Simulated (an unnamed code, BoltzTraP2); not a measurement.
# Carriers in KLaSe2 (invented, started as CuAu-ordered zincblende), part 2 of 4

How do electrons and holes move in KLaSe2 (invented, started as CuAu-ordered zincblende)? Find the band edges, their curvature and the transport coefficients against doping.

unnamed code; DFT PBEsol, scalar-relativistic, plane waves, PAW.

So far, gap on the ground-state mesh (eV): step 2 (a first look on a coarse mesh) 1.79; step 3 (relaxing cell and atoms) 2.36.

### 4. Relaxation

Gaps and masses hang on the geometry, which is therefore relaxed at this level first.

The input, input.yaml:

```yaml
crystal:
  lattice:
    - [4.6696724179, 0.0, 0.0]
    - [0.0, 4.6696724179, 0.0]
    - [0.0, 0.0, 7.5855750458]
  atoms:
    - { symbol: K, position: [0.0, 0.0, 0.0] }
    - { symbol: La, position: [0.5, 0.5, 0.5] }
    - { symbol: Se, position: [0.0, 0.5, 0.2848742897] }
    - { symbol: Se, position: [0.5, 0.0, 0.7151257103] }
kpoints:
  mp_grid: { grid: [6, 6, 4] }
hamiltonian:
  xc: pbesol
scf:
  occupations: { method: gaussian, width: 0.02 }
output:
  forces: true
  stress: true
  eigenvalues: true
  write_density: true
  write_potential: true
  elf: true
  volumetric_format: npy
relax:
  adjacent_minimum: "off"
  f_tol: 0.005
  max_steps: 80
  cell: { stress_tol: 0.05 }
```

Command:

```bash
$ dft run input.yaml --threads 2 --pin off --max-ram 5120MiB --backend cpu --events-out ev --progress --plain --runs-dir out
```

Numbers of over 12 decimals in the logs are rounded to 6 here.

What it wrote:

```text
[...]
Crystal: 4 atoms, lattice volume = 165.410 Å³
Basis set: ecut = 420 eV, 3209 PW (Γ), exchange–correlation on 64×64×108 points (8 copies of the dense FFT grid, shifted against one another)
Bands: 32, of which v1, the nominal top of the filled ones, is band 26 counted from 1 (25 counted from 0)
Symmetry: 8 space group operations
[...]
k-points: 30 of 144 (time reversal used)
[...]
SCF iter   1: F=—  HF=-18531.585130 eV  |F-HF|=—  |Δ(HF+E_count)|=         —  Δρ=1.89e-3  dr2=7.47e-3  ethr=1.77e-3  ⟨swp⟩=6.0  Hψ=3838  notcnv=0
[...]
SCF iter   7: F=-18531.584413 eV  HF=-18531.584413 eV  |F-HF|=6.31e-8  |Δ(HF+E_count)|=   9.26e-7  Δρ=2.51e-6  dr2=1.45e-8  ethr=1.92e-10  ⟨swp⟩=12.7  Hψ=6519  notcnv=0
SCF 1 converged in 7 iterations: F = -18531.584413 eV  dr2 = 1.45e-8
[...]
relax step   1: F+E_penalty+E_count = -18531.58441265 eV  Δ(F+E_penalty+E_count) = +0.000e0 eV  max|allowed force component| = 3.517e-2 eV/Å  Δτ_max = 0.0000 Å  P = +0.199 GPa  Ω = 165.410 Å³  (7 SCF iters, dr2 threshold 1.00e-7 eV, accepted)
Crystal: 4 atoms, lattice volume = 166.606 Å³
Basis set: ecut = 420 eV, 3217 PW (Γ), exchange–correlation on 64×64×108 points (8 copies of the dense FFT grid, shifted against one another)
[...]
SCF iter   6: F=-18531.586075 eV  HF=-18531.586075 eV  |F-HF|=6.58e-8  |Δ(HF+E_count)|=   5.55e-7  Δρ=3.53e-6  dr2=4.35e-8  ethr=4.57e-10  ⟨swp⟩=10.3  Hψ=6954  notcnv=0
SCF 2 converged in 6 iterations: F = -18531.586075 eV  dr2 = 4.35e-8
  Residual-converged pass: ⟨swp⟩=1.0  Hψ=1080  notcnv=0  max |occ|·‖R‖ = 6.9e-9 eV (tolerance 1.0e-8 eV)  dr2=4.35e-8  dr2_onsite=2.16e-8  max |Δocc| = 0.0e0
[...]
relax step   2: F+E_penalty+E_count = -18531.58607507 eV  Δ(F+E_penalty+E_count) = -1.662e-3 eV  max|allowed force component| = 1.905e-2 eV/Å  Δτ_max = 0.0083 Å  P = +0.058 GPa  Ω = 166.606 Å³  energy of the carried Pulay correction = -3.626e-5 eV  (6 SCF iters, dr2 threshold 2.38e-7 eV, accepted)
Crystal: 4 atoms, lattice volume = 167.244 Å³
Basis set: ecut = 420 eV, 3233 PW (Γ), exchange–correlation on 64×64×108 points (8 copies of the dense FFT grid, shifted against one another)
[...]
SCF iter   6: F=-18531.586525 eV  HF=-18531.586525 eV  |F-HF|=1.36e-8  |Δ(HF+E_count)|=   3.13e-7  Δρ=2.57e-6  dr2=2.15e-8  ethr=8.55e-11  ⟨swp⟩=10.3  Hψ=7195  notcnv=0
SCF 3 converged in 6 iterations: F = -18531.586525 eV  dr2 = 2.15e-8
relax step   3: F+E_penalty+E_count = -18531.58652517 eV  Δ(F+E_penalty+E_count) = -4.501e-4 eV  max|allowed force component| = 1.378e-2 eV/Å  Δτ_max = 0.0082 Å  P = +0.019 GPa  Ω = 167.244 Å³  energy of the carried Pulay correction = -5.549e-5 eV  (6 SCF iters, dr2 threshold 4.44e-8 eV, accepted)
[...]
relax step   4: F+E_penalty+E_count = -18531.58659811 eV  Δ(F+E_penalty+E_count) = -7.294e-5 eV  max|allowed force component| = 5.764e-3 eV/Å  Δτ_max = 0.0023 Å  P = -0.043 GPa  Ω = 167.440 Å³  energy of the carried Pulay correction = -6.138e-5 eV  (6 SCF iters, dr2 threshold 1.19e-8 eV, accepted)
[...]
relax step   5: F+E_penalty+E_count = -18531.58666312 eV  Δ(F+E_penalty+E_count) = -6.501e-5 eV  max|allowed force component| = 1.117e-4 eV/Å  Δτ_max = 0.0005 Å  P = -0.003 GPa  Ω = 167.170 Å³  energy of the carried Pulay correction = -5.326e-5 eV  (6 SCF iters, dr2 threshold 6.53e-9 eV, accepted)
[...]
SCF iter   9: F=-18531.586720 eV  HF=-18531.586720 eV  |F-HF|=0.00e0  |Δ(HF+E_count)|=  5.82e-11  Δρ=8.80e-9  dr2=2.36e-13  ethr=1.00e-12  ⟨swp⟩=6.0  Hψ=4170  notcnv=0
SCF 6 converged in 9 iterations: F = -18531.586720 eV  dr2 = 2.36e-13
relax step   6: F+E_penalty+E_count = -18531.58672018 eV  Δ(F+E_penalty+E_count) = -5.706e-5 eV  max|allowed force component| = 1.346e-4 eV/Å  Δτ_max = 0.0000 Å  P = -0.003 GPa  Ω = 167.170 Å³  stress off target by 6.45e-3 GPa  SCF on the basis re-selected at this cell (its energy is not comparable with the rows above)  (9 SCF iters)
basis re-selected at this cell: Δ(F+E_penalty+E_count) = -5.706e-5 eV, ΔP = -0.000 GPa vs the last step (what re-selecting the basis moved, of the pressure what is left beyond the Pulay correction that the steps carried, after the strain that the cell walked since its last selection, with what the two solves' SCF thresholds leave and, on support functions, any second-order correction that the steps lacked; it is no m [...]
SCF converged after 9 iterations
Free energy (F): -18531.586720 eV
[...]
Internal energy: -18531.586720 eV  (E = F + TS)
E sigma→0 (E₀):  -18531.586720 eV
Fermi energy:    4.526947 eV
[...]
--- Forces (eV/Å), atoms counted from 1 ---
  atom   1  K      0.00000000    -0.00000000    -0.00000000
  atom   2  La    -0.00000000     0.00000000     0.00000000
  atom   3  Se    -0.00000000     0.00000000     0.00013457
  atom   4  Se    -0.00000000     0.00000000    -0.00013457
  max |Σ_I F_I| component: 2.08e-17 eV/Å
--- Stress (GPa, compression-positive) ---
       -0.006449      -0.000000      -0.000000
       -0.000000      -0.006449       0.000000
       -0.000000       0.000000       0.002492
  P = ⅓ Tr σ = -0.0035 GPa (-0.035 kbar)
--- Band table (eV; the first three rows and the last of 30) ---
  k-point 0: bands = [... 22 lower, 2.2367, 2.2367, 3.3609, 3.3609, 5.6929, 6.4100, 6.5769, 6.6178, ... 2 higher]
  k-point 1: bands = [... 22 lower, 2.2452, 2.2452, 3.3449, 3.3449, 5.8895, 6.4089, 6.5764, 6.6187, ... 2 higher]
  k-point 2: bands = [... 22 lower, 2.2539, 2.2539, 3.3287, 3.3287, 6.1064, 6.4186, 6.5759, 6.6197, ... 2 higher]
  k-point 29: bands = [... 22 lower, 2.6764, 2.7172, 2.9815, 2.9815, 6.2313, 6.2313, 6.4944, 6.5500, ... 2 higher]
--- Relaxed structure (5 steps of the walk, 5 accepted, 1 SCFs on fresh bases) ---
[...]
cell:  # Å, volume = 167.1700 Å³
    - [4.666621, 0, 0]
    - [0, 4.666621, 0.0]
    - [0, 0.0, 7.676324]
  atoms:
    - { symbol: K, position: [0, 0, 0] }
    - { symbol: La, position: [0.500000, 0.500000, 0.500000] }
    - { symbol: Se, position: [0, 0.500000, 0.286682] }
    - { symbol: Se, position: [0.500000, 0, 0.713318] }
```

The job ended after 15 s (2 threads of AMD EPYC 9R45, shared host; peak memory 0.56 GiB).

The steps of the relaxation:

| step | energy less that of the first step (eV) | largest force component (eV/Å) | pressure (GPa) | volume (Å³) |
| --- | --- | --- | --- | --- |
| 1 | 0.0000 | 0.0352 | 0.20 | 165.41 |
| 2 | -0.0017 | 0.0190 | 0.06 | 166.61 |
| 3 | -0.0021 | 0.0138 | 0.02 | 167.24 |
| 4 | -0.0022 | 0.0058 | -0.04 | 167.44 |
| 5 | -0.0022 | 0.0001 | 0.00 | 167.17 |
| 6* | -0.0023 | 0.0001 | 0.00 | 167.17 |

Relaxation steps marked * repeat the geometry before them on a plane-wave basis chosen anew for their cell, so energy and pressure can jump there.

The run keeps the 8 symmetry operations that it works with, so distortions that break them were not tested.

```
conventional cell, symmetrised  before  after  change
                         a (Å)   4.670  4.667  -0.1 %
                         b (Å)   4.670  4.667  -0.1 %
                         c (Å)   7.586  7.676  +1.2 %
              volume (Å³/atom)   41.35  41.79  +1.1 %
```

The atoms that moved most (Å, as changes of fractional coordinates times the final cell):

| atom | dx | dy | dz | length |
| --- | --- | --- | --- | --- |
| Se3 | 0.000 | 0.000 | 0.014 | 0.014 |
| Se4 | 0.000 | 0.000 | -0.014 | 0.014 |

This step gave:

```yaml
free_energy: -18531.5867 eV
pressure: -0.003469 GPa
energy_per_atom: -4632.8967 eV
volume_per_atom: 41.79 Å³
gap_on_the_ground_state_mesh: 2.332 eV
direct_gap_on_the_ground_state_mesh: 2.332 eV
```

Valence density in the ac plane at fractional y = 0.000, with atoms of K and Se within 0.2 Å of it. It is the smooth field of the valence electrons, not physical close to the nuclei.

Values in e/Å³, 23 rows by 14 columns, each cell a mean:
```
 4  3  1  0  0  0  0  0  0  0  0  1  2  4
 2  2  1  0  0  0  0  0  0  0  0  0  1  2
 1  0  0  0  0  0  0  0  0  0  0  0  0  1
 0  0  0  0  0  0  1  1  1  0  0  0  0  0
 0  0  0  0  0  1  3  4  2  1  0  0  0  0
 0  0  0  0  1  3 13 21  8  1  0  0  0  0
 0  0  0  0  1  4 21 35 12  2  0  0  0  0
 0  0  0  0  1  2  7 11  4  1  0  0  0  0
 0  0  0  0  0  1  1  2  1  1  0  0  0  0
 0  0  0  0  0  0  0  0  0  0  0  0  0  0
 0  0  0  0  0  0  0  0  0  0  0  0  0  0
 0  0  0  0  0  0  0  0  0  0  0  0  0  0
 0  0  0  0  0  0  0  0  0  0  0  0  0  0
 0  0  0  0  0  0  0  0  0  0  0  0  0  0
 0  0  0  0  0  0  0  0  0  0  0  0  0  0
 0  0  0  0  0  0  0  0  0  0  0  0  0  0
 0  0  0  0  0  0  0  0  0  0  0  0  0  0
 0  0  0  0  0  0  0  0  0  0  0  0  0  0
 0  0  0  0  0  0  0  0  0  0  0  0  0  0
 0  0  0  0  0  0  0  0  0  0  0  0  0  0
 2  1  0  0  0  0  0  0  0  0  0  0  1  1
 4  3  1  0  0  0  0  0  0  0  0  0  2  3
 4  4  2  0  0  0  0  0  0  0  0  1  2  4
```
Columns run along a (4.7 Å), rows up along c (7.7 Å). Atoms in or near the plane, at fractional coordinates: K at (0.00, 0.00), Se at (0.50, 0.71).

ELF in the ac plane at fractional y = 0.000, with atoms of K and Se within 0.2 Å of it. It is the smooth field of the valence electrons, not physical close to the nuclei.

Ten even steps from '_' (0.00) to '@' (0.86), each cell a mean:
```
%%@@@@++____--==::__..##@@@@
@@@@##::__--**##++::__==%%@@
%%**::__--##%%@@%%**....==##
::..__--##@@@@@@@@%%**..__..
____::##@@@@%%##%%@@%%++..__
__..++%%@@%%++--**@@@@##--__
__::**%%@@##--..++%%@@%%==..
__::**%%@@%%**++##%%%%##==..
__..++##%%@@%%%%%%%%%%##--__
____--**%%%%@@@@%%%%##++::__
____..==**##%%%%%%##++::____
______..--++****++==::..____
________....::::::..________
____________________________
____________________________
____________________________
____________________________
____________________________
____________________________
**++::________________..--++
@@@@##--____________..++%%@@
@@@@@@**..__________--%%@@@@
##@@@@##..__________--%%@@%%
```
Columns run along a (4.7 Å), rows up along c (7.7 Å). Atoms in or near the plane, at fractional coordinates: K at (0.00, 0.00), Se at (0.50, 0.71).

Electrostatic potential energy in the ac plane at fractional y = 0.000, with atoms of K and Se within 0.2 Å of it. With pseudopotentials it is smooth inside the atoms' cores, unlike the true potential.

Ten even steps from '0' (-32 eV) to '9' (9 eV), each cell a mean:
```
00378999998610
12689999998741
67899999999876
88998765689998
99997544468999
99996467547999
99995477647999
99996456548999
99998644579999
99999877899999
99999999999999
99999999999999
99999999999999
99999999999999
99999999999999
99999999999999
99999999999999
99999999999999
99999999999999
78899999999887
24789999998863
00488999998620
00278999998510
```
Columns run along a (4.7 Å; values clipped at the 3rd and 97th percentile), rows up along c (7.7 Å). Atoms in or near the plane, at fractional coordinates: K at (0.00, 0.00), Se at (0.50, 0.71).

### 5. Tighter thresholds

The runs that follow take small differences, which need a base closer to rest than an ordinary relaxation gives.

input.yaml, the sections that differ from step 4:

```yaml
crystal:
  lattice:
    - [4.6666210657, 0.0, 0.0]
    - [0.0, 4.6666210657, 0.0]
    - [0.0, 0.0, 7.6763243236]
  atoms:
    - { symbol: K, position: [0.0, 0.0, 0.0] }
    - { symbol: La, position: [0.5, 0.5, 0.5] }
    - { symbol: Se, position: [0.0, 0.5, 0.2866820931] }
    - { symbol: Se, position: [0.5, 0.0, 0.7133179069] }
scf:
  occupations: { method: fixed }
relax:
  adjacent_minimum: "off"
  f_tol: 0.001
  max_steps: 60
  cell: { stress_tol: 0.01 }
# kpoints, hamiltonian, output: as in step 4
```

What it wrote:

```text
[...]
Crystal: 4 atoms, lattice volume = 167.170 Å³
Basis set: ecut = 420 eV, 3233 PW (Γ), exchange–correlation on 64×64×108 points (8 copies of the dense FFT grid, shifted against one another)
Bands: 32, of which v1, the nominal top of the filled ones, is band 26 counted from 1 (25 counted from 0)
Symmetry: 8 space group operations
[...]
k-points: 30 of 144 (time reversal used)
[...]
SCF iter   1: F=—  HF=-18531.587368 eV  |F-HF|=—  |Δ(HF+E_count)|=         —  Δρ=1.88e-3  dr2=7.72e-3  ethr=1.77e-3  ⟨swp⟩=4.8  Hψ=3348  notcnv=0  defer=47
[...]
SCF iter   7: F=-18531.586720 eV  HF=-18531.586720 eV  |F-HF|=6.68e-8  |Δ(HF+E_count)|=   1.01e-6  Δρ=2.43e-6  dr2=1.53e-8  ethr=1.92e-10  ⟨swp⟩=14.1  Hψ=7010  notcnv=0
SCF 1 converged in 7 iterations: F = -18531.586720 eV  dr2 = 1.53e-8
[...]
relax step   1: F+E_penalty+E_count = -18531.58672016 eV  Δ(F+E_penalty+E_count) = +0.000e0 eV  max|allowed force component| = 1.231e-4 eV/Å  Δτ_max = 0.0000 Å  P = -0.004 GPa  Ω = 167.170 Å³  (7 SCF iters, dr2 threshold 1.00e-7 eV, accepted)
[...]
SCF iter   7: F=-18531.586720 eV  HF=-18531.586720 eV  |F-HF|=3.64e-12  |Δ(HF+E_count)|=    0.00e0  Δρ=8.59e-9  dr2=6.42e-14  ethr=1.00e-12  ⟨swp⟩=4.7  Hψ=3474  notcnv=0
SCF 2 converged in 7 iterations: F = -18531.586720 eV  dr2 = 6.42e-14
[...]
relax step   2: F+E_penalty+E_count = -18531.58672018 eV  Δ(F+E_penalty+E_count) = -1.495e-8 eV  max|allowed force component| = 1.344e-4 eV/Å  Δτ_max = 0.0000 Å  P = -0.003 GPa  Ω = 167.170 Å³  stress off target by 6.45e-3 GPa  SCF on the basis re-selected at this cell (its energy is not comparable with the rows above)  (7 SCF iters)
[...]
SCF converged after 7 iterations
Free energy (F): -18531.586720 eV
[...]
Internal energy: -18531.586720 eV  (E = F + TS)
E sigma→0 (E₀):  -18531.586720 eV
Fermi energy:    3.360869 eV
[...]
--- Forces (eV/Å), atoms counted from 1 ---
  atom   1  K     -0.00000000    -0.00000000     0.00000000
  atom   2  La     0.00000000     0.00000000    -0.00000000
  atom   3  Se     0.00000000     0.00000000     0.00013444
  atom   4  Se     0.00000000    -0.00000000    -0.00013444
  max |Σ_I F_I| component: 4.65e-17 eV/Å
--- Stress (GPa, compression-positive) ---
       -0.006449       0.000000       0.000000
        0.000000      -0.006449      -0.000000
        0.000000      -0.000000       0.002492
  P = ⅓ Tr σ = -0.0035 GPa (-0.035 kbar)
--- Band table (eV; the first three rows and the last of 30) ---
  k-point 0: bands = [... 22 lower, 2.2367, 2.2367, 3.3609, 3.3609, 5.6929, 6.4100, 6.5769, 6.6178, ... 2 higher]
  k-point 1: bands = [... 22 lower, 2.2452, 2.2452, 3.3449, 3.3449, 5.8895, 6.4089, 6.5764, 6.6187, ... 2 higher]
  k-point 2: bands = [... 22 lower, 2.2539, 2.2539, 3.3287, 3.3287, 6.1064, 6.4186, 6.5759, 6.6197, ... 2 higher]
  k-point 29: bands = [... 22 lower, 2.6764, 2.7172, 2.9815, 2.9815, 6.2313, 6.2313, 6.4944, 6.5500, ... 2 higher]
--- Relaxed structure (1 steps of the walk, 1 accepted, 1 SCFs on fresh bases) ---
[...]
cell:  # Å, volume = 167.1700 Å³
    - [4.6666210657, 0.0, 0.0]
    - [0.0, 4.6666210657, 0.0]
    - [0.0, 0.0, 7.6763243236]
  atoms:
    - { symbol: K, position: [0.0, 0.0, 0.0] }
    - { symbol: La, position: [0.500000, 0.500000, 0.5] }
    - { symbol: Se, position: [0.0, 0.500000, 0.2866820931] }
    - { symbol: Se, position: [0.500000, 0.0, 0.7133179069] }
```

Elapsed: 5.1 s, on 2 threads; peak memory 0.56 GiB.

Little changed from the start: no atom moved by 0.005 Å and no cell edge by 0.1 %.

ELF in the ac plane at fractional y = 0.000, with atoms of K and Se within 0.2 Å of it. It is the smooth field of the valence electrons, not physical close to the nuclei.

Ten even steps from '0' (0.00) to '9' (0.86), each cell a mean:
```
89950034201799
99720367520489
86203789861147
21037999986101
00279987898510
01589853699730
02689731589841
02689865788741
01578988888730
00368899887520
00146788875200
00013566542100
00001122210000
00000000000000
00000000000000
00000000000000
00000000000000
00000000000000
00000000000000
65200000000135
99730000001589
99961000003899
79971000003898
```
Columns run along a (4.7 Å), rows up along c (7.7 Å). Atoms in or near the plane, at fractional coordinates: K at (0.00, 0.00), Se at (0.50, 0.71).

Electrostatic potential energy in the ac plane at fractional y = 0.000, with atoms of K and Se within 0.2 Å of it. With pseudopotentials it is smooth inside the atoms' cores, unlike the true potential.

Values in eV, 23 rows by 14 columns, each cell a mean:
```
-32 -31 -17   0   5   7   8   8   7   6   4  -5 -25 -32
-28 -20  -6   3   6   7   7   8   7   7   5   0 -12 -25
 -7  -3   2   5   6   6   6   5   6   6   6   4   0  -5
  4   5   6   6   5   1  -6  -8  -3   3   6   6   5   4
  7   7   7   6   0 -11 -13 -12 -13  -7   4   7   7   7
  8   8   8   6  -6 -13  -5  -3  -8 -13   1   7   8   8
  9   9   8   6  -8 -12  -3  -1  -6 -14   0   7   9   9
  9   9   9   7  -3 -13  -8  -6 -11 -12   3   8   9   9
  9   9   9   8   3  -7 -13 -13 -11  -2   6   9   9   9
  9   9   9   9   7   4   0  -1   2   6   8   9   9   9
  9   9   9   9   8   7   7   6   7   8   8   9   9   9
  9   9   9   9   8   8   7   7   8   8   8   9   9   9
  9   9   9   9   8   8   7   7   7   8   8   9   9   9
  9   9   9   8   8   8   7   7   7   8   8   9   9   9
  9   9   9   9   8   8   7   7   7   8   8   9   9   9
  9   9   9   8   8   8   7   7   8   8   8   9   9   9
  9   8   8   8   8   8   8   8   8   8   8   8   8   9
  7   7   8   8   8   8   8   8   8   8   8   8   8   7
  5   6   6   7   7   7   8   8   8   7   7   7   6   5
  0   2   4   6   7   7   7   7   7   7   6   5   3   1
-20 -13  -2   3   6   7   7   7   7   6   5   2  -6 -17
-32 -28 -13   1   5   6   7   7   7   6   4  -3 -20 -31
-32 -32 -20  -1   5   6   7   7   7   6   3  -7 -28 -32
```
Columns run along a (4.7 Å; values clipped at the 3rd and 97th percentile), rows up along c (7.7 Å). Atoms in or near the plane, at fractional coordinates: K at (0.00, 0.00), Se at (0.50, 0.71).

Valence density in the ac plane at fractional y = 0.000, with atoms of K and Se within 0.2 Å of it. It is the smooth field of the valence electrons, not physical close to the nuclei.

Ten steps, logarithmic in the rise over the least value, from '0' (0 e/Å³) to '9' (35 e/Å³), each cell a mean:
```
54310000000245
43200000000124
21100011000012
00001122110000
00001245421000
00012478631000
00012589731000
00001367521000
00001233311000
00000111110000
00000000000000
00000000000000
00000000000000
00000000000000
00000000000000
00000000000000
00000000000000
00000000000000
00000000000000
11000000000001
32100000000023
54210000000134
55310000000245
```
Columns run along a (4.7 Å), rows up along c (7.7 Å). Atoms in or near the plane, at fractional coordinates: K at (0.00, 0.00), Se at (0.50, 0.71).

(Part 2 of 4 ends here.)

[Launcher and loader lines and one remark on files are left out of these logs.]

[Logs are printed without paths, hosts, clocks, repeated set-up lines and the standing remarks that a program may print on its own settings, such as how far it seeks lower states.]

[Hosts, paths, dates, database ids (printed as entryN), source tags and the programs' standing remarks are cut or masked in the printed files.]
